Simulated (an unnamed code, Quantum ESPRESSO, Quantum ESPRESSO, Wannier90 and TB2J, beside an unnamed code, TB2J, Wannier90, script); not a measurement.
# free-standing triangular Pd monolayer, spacing 3.069 A: exchange couplings from Wannier functions

How far can couplings from a Wannier model of free-standing triangular Pd monolayer, spacing 3.069 A be trusted?

Main program and level: Quantum ESPRESSO, Wannier90 and TB2J, beside the unnamed code; PBEsol, plane waves, collinear spins.

This account leaves out most program logs.

In doubt: a PseudoDojo file used here is known to give poor structures and forces, which bears on pressures, cells, forces and phonons.

## Step 1: Starting point

The cell holds 1 atom: 1 Pd. Its edges and angles: a = 3.069 Å, b = 3.069 Å, c = 14.000 Å, α = 90.0°, β = 90.0°, γ = 120.0°. model lattice. Vacuum lies along c.

 

## Step 2: Collinear state

Isotropic couplings come from the two spin channels of a collinear state, so this run has no spin–orbit coupling. It also sets the energy scale for the windows.

Starting order: parallel moments.

Input file scf.in:

```
&control
  calculation = 'scf', prefix = 'w', outdir = './tmp', pseudo_dir = './pseudo'
/
&system
  ibrav = 0, nat = 1, ntyp = 1
  ecutwfc = 70
  occupations = 'smearing', smearing = 'fd', degauss = 0.003675
  nbnd = 16
  nspin = 2
  starting_magnetization(1) = 0.050
/
&electrons
  conv_thr = 1e-09, mixing_beta = 0.4, mixing_mode = 'plain', electron_maxstep = 100
/
CELL_PARAMETERS angstrom
 3.06900000 0.00000000 0.00000000
 -1.53450000 2.65783200 0.00000000
 0.00000000 0.00000000 14.00000000
ATOMIC_SPECIES
 Pd 1.0 Pd.upf
ATOMIC_POSITIONS crystal
 Pd 0.00000000 0.00000000 0.50000000
K_POINTS automatic
 8 8 1 0 0 0
```

On the command line:

```
OMP_NUM_THREADS=1 mpirun -n 4 pw.x -nk 4 -in scf.in > scf.out
```

Wall time 10 s (4 MPI ranks of Intel Xeon Platinum 8488C (Sapphire Rapids), shared host); 40 s of CPU time.

Numbers from this step:

```
Fermi energy           : -2.650 eV
magnetization          : 0.49 μB
absolute magnetization : 0.5 μB
```

Spin moment in the sphere by atom:

```tsv
atom	spin moment in the sphere (μB)
Pd1	0.476
```

The run ends ferromagnetic, in the typed pattern.

## Step 3: States on the Wannier mesh

This interface needs every point of a uniform mesh, without symmetry, and many empty states for the outer window.

Input file nscf.in:

```
&control
  calculation = 'nscf', prefix = 'w', outdir = './tmp', pseudo_dir = './pseudo', verbosity = 'low'
/
&system
  ibrav = 0, nat = 1, ntyp = 1
  ecutwfc = 70
  occupations = 'smearing', smearing = 'fd', degauss = 0.003675
  nbnd = 45
  nspin = 2
  starting_magnetization(1) = 0.050
  nosym = .true., noinv = .true.
/
&electrons
  conv_thr = 1e-09, mixing_beta = 0.4, mixing_mode = 'plain', electron_maxstep = 100, diago_full_acc = .true.
/
CELL_PARAMETERS angstrom
 3.06900000 0.00000000 0.00000000
 -1.53450000 2.65783200 0.00000000
 0.00000000 0.00000000 14.00000000
ATOMIC_SPECIES
 Pd 1.0 Pd.upf
ATOMIC_POSITIONS crystal
 Pd 0.00000000 0.00000000 0.50000000
K_POINTS crystal
25
 0.0000000000 0.0000000000 0.0000000000 0.04000000
 0.0000000000 0.2000000000 0.0000000000 0.04000000
 0.0000000000 0.4000000000 0.0000000000 0.04000000
 ... (the rest of the uniform mesh)
```

On the command line:

```
OMP_NUM_THREADS=1 mpirun -n 4 pw.x -nk 4 -in nscf.in > nscf.out
```

Elapsed: 43 s, on 4 MPI ranks.

## Step 4: The interface to Wannier90, spin up

Overlaps and projections are written for Wannier90; the same call with spin_component = 'down' serves the other channel.

Input file pw2wan.in:

```
&inputpp
  outdir = './tmp', prefix = 'w', seedname = 'w_up'
  write_mmn = .true., write_amn = .true., spin_component = 'up'
/
```

On the command line:

```
OMP_NUM_THREADS=1 mpirun -n 4 pw2wannier90.x -in pw2wan.in > pw2wannier90_up.out
```

Run time: 6 s. Hardware: 4 MPI ranks.

## Step 5: Wannier90, spin up

Wannier90 first disentangles the subspace, then fixes the gauge.

Input file w_up.win:

```
num_wann = 9
num_bands = 41
exclude_bands = 1-4
dis_win_max = 25.72
dis_froz_max = 0.35
dis_num_iter = 200
dis_conv_tol = 1e-7
dis_mix_ratio = 0.8
num_iter = 100
conv_tol = 1e-6
conv_window = 4
num_print_cycles = 50
guiding_centres = true
write_hr = true
write_xyz = true
begin projections
f=0.000000,0.000000,0.500000:s;p;d
end projections
begin unit_cell_cart
ang
 3.06900000 0.00000000 0.00000000
 -1.53450000 2.65783200 0.00000000
 0.00000000 0.00000000 14.00000000
end unit_cell_cart
begin atoms_frac
Pd 0.00000000 0.00000000 0.50000000
end atoms_frac
mp_grid = 5 5 1
begin kpoints
 0.0000000000 0.0000000000 0.0000000000
 0.0000000000 0.2000000000 0.0000000000
 0.0000000000 0.4000000000 0.0000000000
 ... (the rest of the uniform mesh)
end kpoints
```

On the command line:

```
OMP_NUM_THREADS=1 mpirun -n 4 wannier90.x w_up > wannier90_up.out
```

This step gave:

```
gauge-invariant spread : 7.968 Å²
diagonal spread        : 0.5670 Å²
off-diagonal spread    : 6.733 Å²
total spread           : 15.27 Å²
```

Interpolated by postw90 (geninterp) along a path through the zone, the model misses the run's bands near the Fermi energy by 76 meV r.m.s. (441 meV at most).

## Step 6: Subspace and localisation, spin down

w_dn.win is the same file as w_up.win; the overlaps are those of the other spin channel.

On the command line:

```
OMP_NUM_THREADS=1 mpirun -n 4 wannier90.x w_dn > wannier90_dn.out
```

Read from the output:

- gauge-invariant spread: 8.106 Å²
- diagonal spread: 0.008480 Å²
- off-diagonal spread: 2.480 Å²
- total spread: 10.59 Å²

Interpolated by postw90 (geninterp) along a path through the zone, the model misses the run's bands near the Fermi energy by 8.6 meV r.m.s. (38 meV at most).

## Step 7: Couplings by TB2J, mesh 9×9×1

TB2J builds Green's functions from the two spin models and rotates the on-site exchange splitting of each magnetic atom.

On the command line:

```
OMP_NUM_THREADS=1 wann2J.py --posfile POSCAR --efermi -2.6504 --kmesh 9 9 1 --elements Pd --prefix_up w_up --prefix_down w_dn --emin -4.3 --nz 60 --rcut 8 --np 1 --output_path TB2J_results > tb2j.out
```

exchange.out, its first lines:

```text
==========================================================================================
Information:
Exchange parameters generated by TB2J 0.9.22
 Input from collinear Wannier90 data.
 Tight binding data from ./.
 Prefix of wannier function files:w_up and w_dn.
Warning: Please check if the noise level of Wannier function Hamiltonian to make sure it is much smaller than the exchange values.

Wannier90 WS interpolation: global ndegen Wigner-Seitz weights (scheme 1).

==========================================================================================
Cell (Angstrom):
3.06900000  0.00000000  0.00000000
-1.53450000  2.65783200  0.00000000
0.00000000  0.00000000  14.00000000

==========================================================================================
Atoms:
(Note: charge and magmoms only count the wannier functions.)
Atom number        x             y             z       w_charge  w_magmom
Pd1             0.00000000    0.00000000    7.00000000    8.9069   -0.5273
Total                                                     8.9069   -0.5273

==========================================================================================
Orbitals used in decomposition:
The name of the orbitals for the decomposition:
Pd1 : ['orb_1', 'orb_2', 'orb_3', 'orb_4', 'orb_5', 'orb_6', 'orb_7', 'orb_8', 'orb_9']

==========================================================================================
Exchange:
    i      j          R        J_iso(meV)          vector          distance(A)
----------------------------------------------------------------------------------------
   Pd1   Pd1   ( -1,   0,   0) 19.8622   (-3.069,  0.000,  0.000)  3.069
J_iso: 19.8622
Combined J tensor (meV) [J = Jiso*I + DMI_antisymmetric + Jani_symmetric]:
[[19.862  0.     0.   ]
 [ 0.    19.862  0.   ]
 [ 0.     0.    19.862]]
----------------------------------------------------------------------------------------
   Pd1   Pd1   (  1,   0,   0) 19.8622   ( 3.069,  0.000,  0.000)  3.069
J_iso: 19.8622
Combined J tensor (meV) [J = Jiso*I + DMI_antisymmetric + Jani_symmetric]:
[[19.862  0.     0.   ]
 [ 0.    19.862  0.   ]
 [ 0.     0.    19.862]]
----------------------------------------------------------------------------------------
   Pd1   Pd1   ( -1,  -1,   0) -20.4019   (-1.534, -2.658,  0.000)  3.069
J_iso: -20.4019
Combined J tensor (meV) [J = Jiso*I + DMI_antisymmetric + Jani_symmetric]:
[[-20.402   0.      0.   ]
 [  0.    -20.402   0.   ]
 [  0.      0.    -20.402]]
----------------------------------------------------------------------------------------
   Pd1   Pd1   (  0,  -1,   0) 23.5097   ( 1.534, -2.658,  0.000)  3.069
J_iso: 23.5097
Combined J tensor (meV) [J = Jiso*I + DMI_antisymmetric + Jani_symmetric]:
[[23.51  0.    0.  ]
 [ 0.   23.51  0.  ]
 [ 0.    0.   23.51]]
----------------------------------------------------------------------------------------
```

## Step 8: What came out

| Quantity | Value |
| --- | --- |
| exchange couplings | none taken |

What this shows: The Wannier model misses the run's bands near the Fermi energy by more than the limits of 50 meV r.m.s. or 400 meV, so its couplings aren't taken.

[Logs and program files are shortened in this print: banners, set-up blocks, solver, clock and traceback lines can be left out without a mark of their own.]

[Logs are printed without paths, hosts, clocks, repeated set-up lines and the standing remarks that a program may print on its own settings, such as how far it seeks lower states.]

[Hosts, paths, dates, database ids (printed as entryN), source tags and the programs' standing remarks are cut or masked in the printed files.]

[Where a cell is said to come from a database of computed structures, the database is the Materials Project.]

[Lattice constants of own cells that a recipe calls measured were typed without a cited source.]

[This study's Quantum ESPRESSO runs used version 7.5.]
